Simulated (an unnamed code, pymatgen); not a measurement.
# What cell gives these lines?

Radiation: Cu Kα1 X-rays, λ = 1.54056 Å. One phase. It contains Ru, Ge and Cu.

The pattern is calculated, not measured: kinematic powder X-ray diffraction, neutral independent atoms without anomalous dispersion, Lorentz-polarisation factor of an unpolarised beam without monochromator (pymatgen; no thermal factor). In this Laue class inequivalent planes fall at the same angle; a line is named by one strong member, which may differ between radiations. Listed are lines of intensity 1 or more between 10° and 85°.

2θ in degrees (relative intensity): 16.943 (22), 25.601 (5.2), 30.860 (47), 34.271 (12), 43.263 (96), 45.133 (100), 48.542 (8.5), 52.456 (2.5), 55.675 (8.5), 57.869 (15), 59.256 (5.2), 64.299 (28), 71.649 (5.4), 72.209 (4.2), 74.374 (7.0), 77.487 (2.4), 78.031 (7.9), 82.001 (28), 83.315 (16)

**Task.** Index the lines, give the cell and say what the absences tell of the space group.

The lines index on hexagonal axes, where 1/d² = 4(h² + hk + k²)/(3a²) + l²/c². Least squares over the listed lines gives 4/(3a²) = 0.082734 and 1/c² = 0.036576 Å⁻².

| 2θ (°) | 1/d² obs | hkl | 1/d² calc |
| --- | --- | --- | --- |
| 16.943 | 0.03658 | 001 | 0.03658 |
| 25.601 | 0.08273 | 100 | 0.08273 |
| 30.860 | 0.11931 | 101 | 0.11931 |
| 34.271 | 0.14631 | 002 | 0.14630 |
| 43.263 | 0.22903 | 102 | 0.22904 |
| 45.133 | 0.24821 | 110 | 0.24820 |
| 48.542 | 0.28477 | 111 | 0.28478 |
| 52.456 | 0.32918 | 003 | 0.32918 |
| 55.675 | 0.36751 | 021 | 0.36751 |
| 57.869 | 0.39450 | 112 | 0.39450 |
| 59.256 | 0.41191 | 013 | 0.41192 |
| 64.299 | 0.47724 | 022 | 0.47724 |
| 71.649 | 0.57739 | 113 | 0.57738 |
| 72.209 | 0.58522 | 004 | 0.58521 |
| 74.374 | 0.61571 | 211 | 0.61571 |
| 77.487 | 0.66012 | 203 | 0.66012 |
| 78.031 | 0.66794 | 104 | 0.66795 |
| 82.001 | 0.72543 | 212 | 0.72544 |
| 83.315 | 0.74460 | 300 | 0.74460 |

Cell: a = 4.0145 Å, c = 5.2288 Å; volume 73.0 Å³.

In the true structure no condition holds for general hkl: the lattice is primitive. The space group sets no further condition on zones or rows. Absences alone leave P3, P-3, P312, P321, P3m1, P31m, P-31m, P-3m1, P6, P-6, P6/m, P622, P6mm, P-6m2, P-62m and P6/mmm; intensities must choose among them.

The lines alone don't give the cell's content. In the model, 1 formula unit of Cu2Ge2Ru fills the cell, 14.6 Å³ a site, density 8.50 g/cm³.

Structure used (Cu2Ge2Ru, P-3m1 (no. 164)):

| site | atom | x | y | z |
| --- | --- | --- | --- | --- |
| 1b | Ru | 0 | 0 | 1/2 |
| 2d | Ge | 2/3 | 1/3 | 0.7249 |
| 2d | Cu | 2/3 | 1/3 | 0.2066 |

A made-up structure: cell and coordinates come from a PBEsol relaxation of a made-up starting structure.

Measured cost of the runs behind these results (Cu2Ge2Ru), all on 4 threads of Arm Neoverse V1, shared host:

| program | run | level | atoms | k-mesh | cutoff | wall time |
| --- | --- | --- | --- | --- | --- | --- |
| pymatgen | X-ray powder pattern | – | – | – | – | 1.4 s |
| unnamed code | cell relaxation | PBEsol, spin-polarised | 5 | 8×8×5 | 420 eV | 66 s |

[A formula made up here can match a known compound.]
